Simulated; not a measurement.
## GaP monolayer: modes against biaxial strain in the plane of the sheet

Aim: how do the optical modes of GaP monolayer shift and split under this strain?

Method: DFT LDA, scalar-relativistic, plane waves, PAW; PAW set soft_1.

## Step 1: The structure

The cell holds 2 atoms: 1 Ga and 1 P. Its edges and angles: a = 3.900 Å, b = 3.900 Å, c = 24.600 Å, α = 90.0°, β = 90.0°, γ = 120.0°. Vacuum lies along c. The height across the vacuum is the one that the program set for its solve, not the one typed.

## Step 2: Relaxation

The cell and atoms are relaxed, since residual forces and stress would shift the frequencies. The program lengthens the typed cell of 20.0 Å along the normal to 24.6 Å, as its cut-off of the electrostatics needs, and moves no atom.

input.yaml

```yaml
crystal:
  lattice:
    - [3.9, 0.0, 0.0]
    - [-1.95, 3.3775, 0.0]
    - [0.0, 0.0, 20.0]
  atoms:
    - { symbol: Ga, position: [0.333333, 0.666667, 0.51] }
    - { symbol: P, position: [0.666667, 0.333333, 0.49] }
  periodic: [true, true, false]
kpoints:
  mp_grid: { grid: [9, 9, 1] }
hamiltonian:
  xc: lda
  pseudopotentials: { kind: paw, paw: { folder: soft_1 }, xc_functional: pbe }
scf:
  occupations: { method: gaussian, width: 0.02 }
output:
  forces: true
  stress: true
  eigenvalues: true
  write_density: true
  write_potential: true
  elf: true
  volumetric_format: npy
relax:
  adjacent_minimum: "off"
  f_tol: 0.005
  max_steps: 80
  cell: { stress_2d_tol: 0.02 }
```

Started as:

```bash
$ dft run input.yaml --threads 4 --pin off --max-ram 16384MiB --backend cpu --events-out ev --progress --plain --runs-dir out
```

Numbers of over 12 decimals in the logs are rounded to 6 here.

Output:

```text
Warning: crystal.periodic: the lattice vector that does not repeat stood 0.000° off the slab's normal, 20.000 Å along it as the deck builds it. The run solves the slab on a vector along the normal, 24.600 Å long, with every atom where it was (on the deck's vector they left 19.60 Å outside them, and the widest stretch free of ions among them is 0.40 Å). A fractional position that the run reports is one of the run's ce [...]
Warning: the atoms were moved onto the symmetric positions of the space group found under crystal.symmetry.tolerance 1.0e-5 (fractional; no operation is sought that the atoms, as they stand in a round, miss by more than twice it, and no atom is moved by as much as it), and the run uses the moved positions. Before a round's move an operation carried an atom to 3.90e-6 Å from where it should land, the largest such dist [...]
crystal.periodic: the lattice vector that does not repeat stood 0.000° off the slab's normal, 20.000 Å along it as the deck builds it. The run solves the slab on a vector along the normal, 24.600 Å long, with every atom where it was (on the deck's vector they left 19.60 Å outside them, and the widest stretch free of ions among them is 0.40 Å). A fractional position that the run reports is one of the run's cell, which [...]
Engine: dft, aarch64-unknown-linux-gnu
Pseudopotentials: kind: paw
Pseudopotential: Ga, paw, valence charge 13, recommended cutoff 420 eV (normal), soft_1/Ga.paw
Pseudopotential: P, paw, valence charge 5, recommended cutoff 420 eV (normal), soft_1/P.paw
Functional definition: SPW92
  exchange = slater_x
  correlation = pw_c
Crystal: 2 atoms, lattice volume = 324.037 Å³
Basis set: ecut = 420 eV, 6431 PW (Γ)
Bands: 13, of which v1, the nominal top of the filled ones, is band 9 counted from 1 (8 counted from 0)
Symmetry: 6 space group operations
Space group: P3m1 (ITA 156), of the structure as read, at distance tolerance 6.9e-5 Å
k-points: 12 of 81 (time reversal used)
Non-local potential: Ga, projectors of the file, l = 0: 2, l = 1: 2, l = 2: 3, l = 3: 1
Non-local potential: P, projectors of the file, l = 0: 2, l = 1: 2, l = 2: 1
PAW form: soft (Blöchl's): semilocal exchange-correlation on the pseudo side does not see the compensation charge
PAW frozen core: Ga, regenerated for the run's functional, and the local potential with it (the file was generated under x = pbe(κ = 0.804, μ = 0.219515), c = pbe(β = 0.066725))
PAW frozen core: P, regenerated for the run's functional, and the local potential with it (the file was generated under x = pbe(κ = 0.804, μ = 0.219515), c = pbe(β = 0.066725))
PAW one-centre angular grid: Ga, 590 points (default); XC on 64 Gauss nodes
PAW one-centre angular grid: P, 110 points (default); XC on 64 Gauss nodes
Initial density: superposition of atomic densities (neutral atoms: chi_scale 0, normalization atom)
Initial wavefunctions: pseudopotential atomic-orbital guess
Functional: x = slater, c = lda
SCF iter   1: F=—  HF=-4433.056602 eV  |F-HF|=—  |Δ(HF+E_count)|=         —  Δρ=1.71e-2  dr2=1.60e0  ethr=3.10e-3  ⟨swp⟩=12.1  Hψ=1561  notcnv=0
preconditioner: auto → none  [insulator: Δε(μ)=1.693 eV  Ē_g=14.449 eV  σ=0.020 eV  W_gap=1.00  n_scr=12 (ndim 8)  ℏωp=8.8 eV  f_vac=0.779  D(μ)=0.00/eV (n_scr^D=0)  ε∞_Penn≈1.4]
SCF iter   2: F=—  HF=-4432.766296 eV  |F-HF|=—  |Δ(HF+E_count)|=   2.90e-1  Δρ=9.51e-3  dr2=8.40e-1  ethr=3.10e-3  ⟨swp⟩=4.8  Hψ=533  notcnv=0
SCF iter   3: F=—  HF=-4432.634149 eV  |F-HF|=—  |Δ(HF+E_count)|=   1.32e-1  Δρ=5.07e-3  dr2=1.90e-1  ethr=3.10e-3  ⟨swp⟩=4.9  Hψ=614  notcnv=0
SCF iter   4: F=—  HF=-4432.599335 eV  |F-HF|=—  |Δ(HF+E_count)|=   3.48e-2  Δρ=2.35e-3  dr2=1.44e-2  ethr=1.06e-3  ⟨swp⟩=3.4  Hψ=305  notcnv=0
SCF iter   5: F=—  HF=-4432.596283 eV  |F-HF|=—  |Δ(HF+E_count)|=   3.05e-3  Δρ=7.16e-4  dr2=7.16e-4  ethr=8.02e-5  ⟨swp⟩=3.5  Hψ=374  notcnv=0  defer=2
SCF iter   6: F=—  HF=-4432.596396 eV  |F-HF|=—  |Δ(HF+E_count)|=   1.13e-4  Δρ=1.85e-4  dr2=5.37e-5  ethr=3.98e-6  ⟨swp⟩=3.4  Hψ=360  notcnv=0
SCF iter   7: F=—  HF=-4432.596403 eV  |F-HF|=—  |Δ(HF+E_count)|=   7.21e-6  Δρ=3.77e-5  dr2=1.44e-5  ethr=2.98e-7  ⟨swp⟩=2.8  Hψ=269  notcnv=0
SCF iter   8: F=—  HF=-4432.596400 eV  |F-HF|=—  |Δ(HF+E_count)|=   3.03e-6  Δρ=9.75e-6  dr2=7.74e-7  ethr=7.97e-8  ⟨swp⟩=2.0  Hψ=178  notcnv=0
SCF iter   9: F=-4432.596400 eV  HF=-4432.596400 eV  |F-HF|=5.39e-9  |Δ(HF+E_count)|=   8.83e-8  Δρ=1.54e-6  dr2=7.55e-9  ethr=5.56e-10  ⟨swp⟩=18.1  Hψ=1702  notcnv=0
SCF 1 converged in 9 iterations: F = -4432.596400 eV  dr2 = 7.55e-9
  greatest PAW one-centre occupation: 0.995 electrons in one spin orbital (limit 2), on the Ga atom at site 0 (counted from 0), in its partial waves of l = 2
relax step   1: F+E_penalty+E_count = -4432.59640011 eV  Δ(F+E_penalty+E_count) = +0.000e0 eV  max|allowed force component| = 1.707e-1 eV/Å  Δτ_max = 0.0000 Å  P = -1.987 N/m  Ω = 324.037 Å³  fix = [c, alpha, beta]  reactions: c -0.000 N/m  (9 SCF iters, dr2 threshold 1.00e-7 eV, accepted)
Crystal: 2 atoms, lattice volume = 317.061 Å³
Basis set: ecut = 420 eV, 6275 PW (Γ)
Initial density: handed on by an earlier stage of this run
Initial wavefunctions: those handed on with the density
iter 1 solved again at ethr=1.50e-5 eV; its pass at ethr=3.10e-3 eV (dr2=2.70e-3 eV) is discarded
SCF iter   1: F=—  HF=-4432.624643 eV  |F-HF|=—  |Δ(HF+E_count)|=         —  Δρ=6.79e-4  dr2=2.79e-3  ethr=1.50e-5  ⟨swp⟩=3.2  Hψ=1401  notcnv=0
preconditioner: auto → none  [insulator: Δε(μ)=1.694 eV  Ē_g=14.787 eV  σ=0.020 eV  W_gap=1.00  n_scr=12 (ndim 8)  ℏωp=8.8 eV  f_vac=0.796  D(μ)=0.00/eV (n_scr^D=0)  ε∞_Penn≈1.4]
SCF iter   2: F=—  HF=-4432.623713 eV  |F-HF|=—  |Δ(HF+E_count)|=   9.31e-4  Δρ=2.89e-4  dr2=6.32e-4  ethr=1.50e-5  ⟨swp⟩=3.2  Hψ=296  notcnv=0  defer=1
SCF iter   3: F=—  HF=-4432.623659 eV  |F-HF|=—  |Δ(HF+E_count)|=   5.40e-5  Δρ=1.55e-4  dr2=4.47e-4  ethr=3.51e-6  ⟨swp⟩=2.8  Hψ=291  notcnv=0
SCF iter   4: F=—  HF=-4432.623568 eV  |F-HF|=—  |Δ(HF+E_count)|=   9.01e-5  Δρ=6.25e-5  dr2=1.03e-5  ethr=2.48e-6  ⟨swp⟩=2.2  Hψ=203  notcnv=0
SCF iter   5: F=—  HF=-4432.623573 eV  |F-HF|=—  |Δ(HF+E_count)|=   4.29e-6  Δρ=2.16e-5  dr2=1.32e-6  ethr=5.72e-8  ⟨swp⟩=2.7  Hψ=283  notcnv=0
SCF iter   6: F=-4432.623572 eV  HF=-4432.623573 eV  |F-HF|=4.21e-8  |Δ(HF+E_count)|=   2.50e-7  Δρ=6.29e-6  dr2=9.33e-8  ethr=1.11e-9  ⟨swp⟩=18.2  Hψ=1643  notcnv=0
SCF 2 converged in 6 iterations: F = -4432.623572 eV  dr2 = 9.33e-8
relax step   2: F+E_penalty+E_count = -4432.62357246 eV  Δ(F+E_penalty+E_count) = -2.717e-2 eV  max|allowed force component| = 1.191e-1 eV/Å  Δτ_max = 0.0012 Å  P = -1.005 N/m  Ω = 317.061 Å³  energy of the carried Pulay correction = +1.020e-4 eV  fix = [c, alpha, beta]  reactions: c -0.000 N/m  (6 SCF iters, dr2 threshold 2.00e-7 eV, accepted)
Crystal: 2 atoms, lattice volume = 310.414 Å³
Basis set: ecut = 420 eV, 6083 PW (Γ)
iter 1 solved again at ethr=1.59e-5 eV; its pass at ethr=3.10e-3 eV (dr2=2.86e-3 eV) is discarded
SCF iter   1: F=—  HF=-4432.633741 eV  |F-HF|=—  |Δ(HF+E_count)|=         —  Δρ=7.81e-4  dr2=2.91e-3  ethr=1.59e-5  ⟨swp⟩=3.2  Hψ=1446  notcnv=0
preconditioner: auto → none  [insulator: Δε(μ)=1.933 eV  Ē_g=14.883 eV  σ=0.020 eV  W_gap=1.00  n_scr=12 (ndim 8)  ℏωp=8.9 eV  f_vac=0.797  D(μ)=0.00/eV (n_scr^D=0)  ε∞_Penn≈1.4]
SCF iter   2: F=—  HF=-4432.632715 eV  |F-HF|=—  |Δ(HF+E_count)|=   1.03e-3  Δρ=3.02e-4  dr2=3.80e-4  ethr=1.59e-5  ⟨swp⟩=3.1  Hψ=296  notcnv=0
SCF iter   3: F=—  HF=-4432.632692 eV  |F-HF|=—  |Δ(HF+E_count)|=   2.32e-5  Δρ=1.45e-4  dr2=2.91e-4  ethr=2.11e-6  ⟨swp⟩=2.6  Hψ=263  notcnv=0
SCF iter   4: F=—  HF=-4432.632643 eV  |F-HF|=—  |Δ(HF+E_count)|=   4.94e-5  Δρ=7.22e-5  dr2=2.56e-5  ethr=1.61e-6  ⟨swp⟩=2.3  Hψ=215  notcnv=0
SCF iter   5: F=—  HF=-4432.632644 eV  |F-HF|=—  |Δ(HF+E_count)|=   1.15e-6  Δρ=2.63e-5  dr2=1.32e-6  ethr=1.42e-7  ⟨swp⟩=3.0  Hψ=244  notcnv=0
SCF iter   6: F=-4432.632644 eV  HF=-4432.632644 eV  |F-HF|=3.45e-8  |Δ(HF+E_count)|=   2.88e-7  Δρ=3.95e-6  dr2=3.02e-8  ethr=1.11e-9  ⟨swp⟩=17.8  Hψ=1644  notcnv=0
SCF 3 converged in 6 iterations: F = -4432.632644 eV  dr2 = 3.02e-8
relax step   3: F+E_penalty+E_count = -4432.63264425 eV  Δ(F+E_penalty+E_count) = -9.072e-3 eV  max|allowed force component| = 3.248e-2 eV/Å  Δτ_max = 0.0095 Å  P = +0.144 N/m  Ω = 310.414 Å³  energy of the carried Pulay correction = +2.013e-4 eV  fix = [c, alpha, beta]  reactions: c +0.000 N/m  (6 SCF iters, dr2 threshold 2.00e-7 eV, accepted)
[...]
relax step   4: F+E_penalty+E_count = -4432.63280960 eV  Δ(F+E_penalty+E_count) = -1.654e-4 eV  max|allowed force component| = 2.926e-2 eV/Å  Δτ_max = 0.0373 Å  P = -0.046 N/m  Ω = 312.903 Å³  energy of the carried Pulay correction = +1.639e-4 eV  fix = [c, alpha, beta]  reactions: c -0.000 N/m  (6 SCF iters, dr2 threshold 6.60e-8 eV, accepted)
[...]
relax step   5: F+E_penalty+E_count = -4432.63346559 eV  Δ(F+E_penalty+E_count) = -6.560e-4 eV  max|allowed force component| = 1.257e-3 eV/Å  Δτ_max = 0.0182 Å  P = -0.008 N/m  Ω = 312.042 Å³  energy of the carried Pulay correction = +1.768e-4 eV  fix = [c, alpha, beta]  reactions: c -0.000 N/m  (6 SCF iters, dr2 threshold 5.35e-8 eV, accepted)
Initial wavefunctions: pseudopotential atomic-orbital guess (no wavefunctions were taken with the density)
iter 1 solved again at ethr=2.63e-6 eV; its pass at ethr=3.10e-3 eV (dr2=4.74e-4 eV) is discarded
SCF iter   1: F=—  HF=-4432.633294 eV  |F-HF|=—  |Δ(HF+E_count)|=         —  Δρ=1.32e-5  dr2=1.59e-7  ethr=2.63e-6  ⟨swp⟩=4.2  Hψ=2110  notcnv=0
eigensolver tolerance schedule: the retry pair's looser diagonalisation over-reported the residual by 2973.89 of it (diagonalisation noise at an unbounded share of the residual, at the tolerance the schedule requests for it); recorded, not acted on — ethr = c·dr2/N_el stays at c = 1.0e-1
preconditioner: auto → none  [insulator: Δε(μ)=1.834 eV  Ē_g=14.891 eV  σ=0.020 eV  W_gap=1.00  n_scr=12 (ndim 8)  ℏωp=8.9 eV  f_vac=0.799  D(μ)=0.00/eV (n_scr^D=0)  ε∞_Penn≈1.4]
SCF iter   2: F=—  HF=-4432.633299 eV  |F-HF|=—  |Δ(HF+E_count)|=   4.73e-6  Δρ=9.86e-6  dr2=1.26e-7  ethr=8.85e-10  ⟨swp⟩=5.6  Hψ=517  notcnv=0
SCF iter   3: F=—  HF=-4432.633299 eV  |F-HF|=—  |Δ(HF+E_count)|=   2.54e-8  Δρ=2.50e-6  dr2=3.80e-8  ethr=7.01e-10  ⟨swp⟩=2.0  Hψ=264  notcnv=0
SCF iter   4: F=—  HF=-4432.633299 eV  |F-HF|=—  |Δ(HF+E_count)|=   2.37e-8  Δρ=6.39e-7  dr2=4.91e-9  ethr=2.11e-10  ⟨swp⟩=2.8  Hψ=280  notcnv=0
SCF iter   5: F=—  HF=-4432.633299 eV  |F-HF|=—  |Δ(HF+E_count)|=   1.00e-9  Δρ=3.24e-7  dr2=6.78e-10  ethr=2.73e-11  ⟨swp⟩=2.9  Hψ=284  notcnv=0
SCF iter   6: F=—  HF=-4432.633299 eV  |F-HF|=—  |Δ(HF+E_count)|=  1.36e-10  Δρ=1.20e-7  dr2=2.50e-11  ethr=3.77e-12  ⟨swp⟩=2.8  Hψ=236  notcnv=0
SCF iter   7: F=-4432.633299 eV  HF=-4432.633299 eV  |F-HF|=1.36e-11  |Δ(HF+E_count)|=  9.09e-13  Δρ=2.43e-8  dr2=6.40e-13  ethr=1.00e-12  ⟨swp⟩=9.2  Hψ=1158  notcnv=0
SCF 6 converged in 7 iterations: F = -4432.633299 eV  dr2 = 6.40e-13
relax step   6: F+E_penalty+E_count = -4432.63329873 eV  Δ(F+E_penalty+E_count) = +1.669e-4 eV  max|allowed force component| = 1.332e-3 eV/Å  Δτ_max = 0.0000 Å  P = -0.009 N/m  Ω = 312.042 Å³  fix = [c, alpha, beta]  reactions: c -0.000 N/m  stress off target by 8.98e-3 N/m on what of the cell is left free  SCF on the basis re-selected at this cell (its energy is not comparable with the rows above)  (7 SCF iters)
basis re-selected at this cell: Δ(F+E_penalty+E_count) = +1.669e-4 eV, ΔP = -0.001 N/m vs the last step (what re-selecting the basis moved, of the pressure what is left beyond the Pulay correction that the steps carried, after the strain that the cell walked since its last selection, with what the two solves' SCF thresholds leave and, on support functions, any second-order correction that the steps lacked; it is no m [...]
WARN: The output density's exchange-correlation potential varies sharply where the density is thin. Do not read a vacuum level from v_tot or v_xc, or from such a field of the output density. On a cell that repeats whose density bears no net charge and no dipole along the vacuum's axis use v_es (v_loc + v_h of the components); under efield.dipole_correction with no amplitude use v_es + v_field, which holds any externa [...]
SCF converged after 7 iterations
Free energy (F): -4432.633299 eV
Harris-Foulkes:  -4432.633299 eV  (|F-HF|=1.36e-11)
Internal energy: -4432.633299 eV  (E = F + TS)
E sigma→0 (E₀):  -4432.633299 eV
Fermi energy:    -4.630634 eV
--- Per-component energies (eV) ---
  E_band       = -282.198432
  E_kinetic    = 180.230706
  E_local      = -14423.891357  (includes V_loc(G=0)·N_el)
  E_nonlocal   = -58.244399
  E_hartree    = 7276.108373
  E_xc         = -134.521545
  E_vxc        = -116.664664  (∫ρ·V_xc dr)
  E_paw        = -2443.440863  (= ΣΔE_a)
  E_vpaw       = -415.845218  (= ΣTr[D̂ρ^β])
  E_aug_tail   = -0.000218  (compensation charges beyond the density's cutoff)
  E_ewald      = 5169.280172
  E_core_change = 1.845833  (= ΣΔE_core)
  E_smearing   = -0.000000  (= −TS)
  E_closure    = 0.000000  (closes the sum)
  Σ components = -4432.633299   (vs F -4432.633299, Δ=0.00e0)
--- Forces (eV/Å), atoms counted from 1 ---
  atom   1  Ga     0.00000000     0.00000000     0.00122474
  atom   2  P      0.00000000     0.00000000    -0.00143864
  max |Σ_I F_I| component: 2.14e-4 eV/Å
--- 2D stress c σ (N/m, compression-positive) ---
       -0.008981       0.000000      -0.000000
        0.000000      -0.008981       0.000000
       -0.000000       0.000000      -0.000000
  P = ½ c Tr σ = -0.0090 N/m
--- Band table (eV; the first three rows and the last of 12) ---
  k-point 0: bands = [... 5 lower, -16.8265, -7.9780, -6.0371, -6.0371, -3.7139, -1.6550, -0.7398, -0.7398]
  k-point 1: bands = [... 5 lower, -16.6950, -7.9057, -7.1264, -6.2946, -2.8851, -1.5239 (-1.5239°), -0.7520, -0.2089]
  k-point 2: bands = [... 5 lower, -16.3074, -9.0735, -7.3307, -6.8231, -2.6747, -1.5075 (-1.5075°), -0.0722, 0.3867]
  k-point 11: bands = [... 5 lower, -14.5994, -12.0022, -9.4311, -5.5475, -3.4153, 0.1236, 0.7329, 2.0557]
  ° read free of the cell's end (the report's vacuum.weakly_bound_levels)
--- Relaxed structure (5 steps of the walk, 5 accepted, 1 SCFs on fresh bases) ---
  F+E_penalty+E_count = -4432.63329873 eV   max|allowed force component| = 1.332e-3 eV/Å   (the final SCF, on the basis selected at the relaxed cell)
  cell:  # Å, volume = 312.0419 Å³
    - [3.827133, 0, 0]
    - [-1.913567, 3.314394, 0]
    - [0, 0, 24.6]
  atoms:
    - { symbol: Ga, position: [0.333333, 0.666667, 0.413422] }
    - { symbol: P, position: [0.666667, 0.333333, 0.399586] }
```

It took 9.4 s on 4 threads of Arm Neoverse V2, shared host; peak memory 0.52 GiB.

Relaxation path:

| step | energy less that of the first step (eV) | largest force component (eV/Å) | volume (Å³) |
| --- | --- | --- | --- |
| 1 | 0.0000 | 0.1707 | 324.04 |
| 2 | -0.0272 | 0.1191 | 317.06 |
| 3 | -0.0362 | 0.0325 | 310.41 |
| 4 | -0.0364 | 0.0293 | 312.90 |
| 5 | -0.0371 | 0.0013 | 312.04 |
| 6* | -0.0369 | 0.0013 | 312.04 |

Relaxation steps marked * repeat the geometry before them on a plane-wave basis chosen anew for their cell, so energy and pressure can jump there.

Forces are held to the 6 operations that the run works with; a distortion that breaks them can't arise in this run.

| cell as run | before | after | change |
| --- | --- | --- | --- |
| a (Å) | 3.900 | 3.827 | -1.9 % |
| b (Å) | 3.900 | 3.827 | -1.9 % |

The atoms that moved most (Å, along periodic axes as changes of fractional coordinates times the final cell, across vacuum about the mean position):

| atom | dx | dy | dz | length |
| --- | --- | --- | --- | --- |
| Ga1 | 0.000 | 0.000 | -0.030 | 0.030 |
| P2 | 0.000 | 0.000 | 0.030 | 0.030 |

The relaxed structure:

```
Ga P
1.0
     3.82713    0.00000    0.00000
    -1.91357    3.31439    0.00000
     0.00000    0.00000   24.60000
Ga P
1 1
Direct
  0.33333 0.66667 0.41342
  0.66667 0.33333 0.39959
```

This step gave:

```yaml
gap_on_the_k_mesh: 1.834 eV
area_per_atom: 6.342 Å²
```

Electrostatic potential energy in the ac plane at fractional y = 0.333, with atoms of P within 0.2 Å of it. With pseudopotentials it is smooth inside the atoms' cores, unlike the true potential.

Values in eV, 24 rows by 14 columns, each cell a mean:
```
  0   0   0   0   0   0   0   0   0   0   0   0   0   0
  0   0   0   0   0   0   0   0   0   0   0   0   0   0
  0   0   0   0   0   0   0   0   0   0   0   0   0   0
  0   0   0   0   0   0   0   0   0   0   0   0   0   0
  0   0   0   0   0   0   0   0   0   0   0   0   0   0
  0   0   0   0   0   0   0   0   0   0   0   0   0   0
  0   0   0   0   0   0   0   0   0   0   0   0   0   0
  0   0   0   0   0   0   0   0   0   0   0   0   0   0
  0   0   0   0   0   0   0   0   0   0   0   0   0   0
  0   0   0   0   0   0   0   0   0   0   0   0   0   0
  0   0   0   0   0   0   0   0   0   0   0   0   0   0
  0   0   0   0   0   0   0   0   0   0   0   0   0   0
 -1  -1  -1  -1  -1  -1  -1  -1  -1  -1  -1  -1  -1  -1
 -4  -5  -6  -6  -5  -5  -6  -9 -10 -10 -10  -9  -7  -5
 -5  -5  -6  -6  -5  -7 -11 -13 -13 -13 -13 -13 -12  -9
 -1  -1  -1  -1  -1  -1  -2  -4  -5  -5  -5  -4  -2  -1
  0   0   0   0   0   0   0   0   0   0   0   0   0   0
  0   0   0   0   0   0   0   0   0   0   0   0   0   0
  0   0   0   0   0   0   0   0   0   0   0   0   0   0
  0   0   0   0   0   0   0   0   0   0   0   0   0   0
  0   0   0   0   0   0   0   0   0   0   0   0   0   0
  0   0   0   0   0   0   0   0   0   0   0   0   0   0
  0   0   0   0   0   0   0   0   0   0   0   0   0   0
  0   0   0   0   0   0   0   0   0   0   0   0   0   0
```
Columns run along a (3.8 Å; values clipped at the 3rd and 97th percentile), rows up along c (24.6 Å). Atoms in or near the plane, at fractional coordinates: P at (0.67, 0.40).

ELF in the ac plane at fractional y = 0.333, with atoms of P within 0.2 Å of it. It is the smooth field of the valence electrons, not physical close to the nuclei.

Values, 24 rows by 14 columns, each cell a mean:
```
0.00 0.00 0.00 0.00 0.00 0.00 0.00 0.00 0.00 0.00 0.00 0.00 0.00 0.00
0.00 0.00 0.00 0.00 0.00 0.00 0.00 0.00 0.00 0.00 0.00 0.00 0.00 0.00
0.00 0.00 0.00 0.00 0.00 0.00 0.00 0.00 0.00 0.00 0.00 0.00 0.00 0.00
0.00 0.00 0.00 0.00 0.00 0.00 0.00 0.00 0.00 0.00 0.00 0.00 0.00 0.00
0.00 0.00 0.00 0.00 0.00 0.00 0.00 0.00 0.00 0.00 0.00 0.00 0.00 0.00
0.00 0.00 0.00 0.00 0.00 0.00 0.00 0.00 0.00 0.00 0.00 0.00 0.00 0.00
0.00 0.00 0.00 0.00 0.00 0.00 0.00 0.00 0.00 0.00 0.00 0.00 0.00 0.00
0.00 0.00 0.00 0.00 0.00 0.00 0.00 0.00 0.00 0.00 0.00 0.00 0.00 0.00
0.00 0.00 0.00 0.00 0.00 0.00 0.00 0.00 0.00 0.00 0.00 0.00 0.00 0.00
0.00 0.00 0.00 0.00 0.00 0.00 0.00 0.00 0.00 0.00 0.00 0.00 0.00 0.00
0.00 0.00 0.00 0.00 0.00 0.00 0.00 0.00 0.01 0.01 0.01 0.00 0.00 0.00
0.03 0.02 0.02 0.02 0.02 0.04 0.05 0.08 0.10 0.11 0.10 0.09 0.06 0.04
0.21 0.17 0.15 0.16 0.20 0.27 0.34 0.43 0.47 0.49 0.48 0.44 0.37 0.30
0.48 0.34 0.29 0.31 0.42 0.61 0.72 0.75 0.68 0.62 0.65 0.73 0.74 0.67
0.55 0.34 0.25 0.29 0.47 0.71 0.80 0.68 0.37 0.22 0.27 0.57 0.80 0.77
0.32 0.16 0.09 0.12 0.25 0.50 0.68 0.81 0.86 0.87 0.87 0.83 0.74 0.59
0.05 0.02 0.01 0.01 0.04 0.11 0.22 0.35 0.43 0.47 0.45 0.38 0.27 0.15
0.00 0.00 0.00 0.00 0.00 0.01 0.01 0.03 0.04 0.05 0.04 0.03 0.02 0.01
0.00 0.00 0.00 0.00 0.00 0.00 0.00 0.00 0.00 0.00 0.00 0.00 0.00 0.00
0.00 0.00 0.00 0.00 0.00 0.00 0.00 0.00 0.00 0.00 0.00 0.00 0.00 0.00
0.00 0.00 0.00 0.00 0.00 0.00 0.00 0.00 0.00 0.00 0.00 0.00 0.00 0.00
0.00 0.00 0.00 0.00 0.00 0.00 0.00 0.00 0.00 0.00 0.00 0.00 0.00 0.00
0.00 0.00 0.00 0.00 0.00 0.00 0.00 0.00 0.00 0.00 0.00 0.00 0.00 0.00
0.00 0.00 0.00 0.00 0.00 0.00 0.00 0.00 0.00 0.00 0.00 0.00 0.00 0.00
```
Columns run along a (3.8 Å), rows up along c (24.6 Å). Atoms in or near the plane, at fractional coordinates: P at (0.67, 0.40).

(Part 1 of 3 ends here.)

[Logs are printed without paths, hosts, clocks, repeated set-up lines and the standing remarks that a program may print on its own settings, such as how far it seeks lower states.]

[Hosts, paths, dates, database ids (printed as entryN), source tags and the programs' standing remarks are cut or masked in the printed files.]
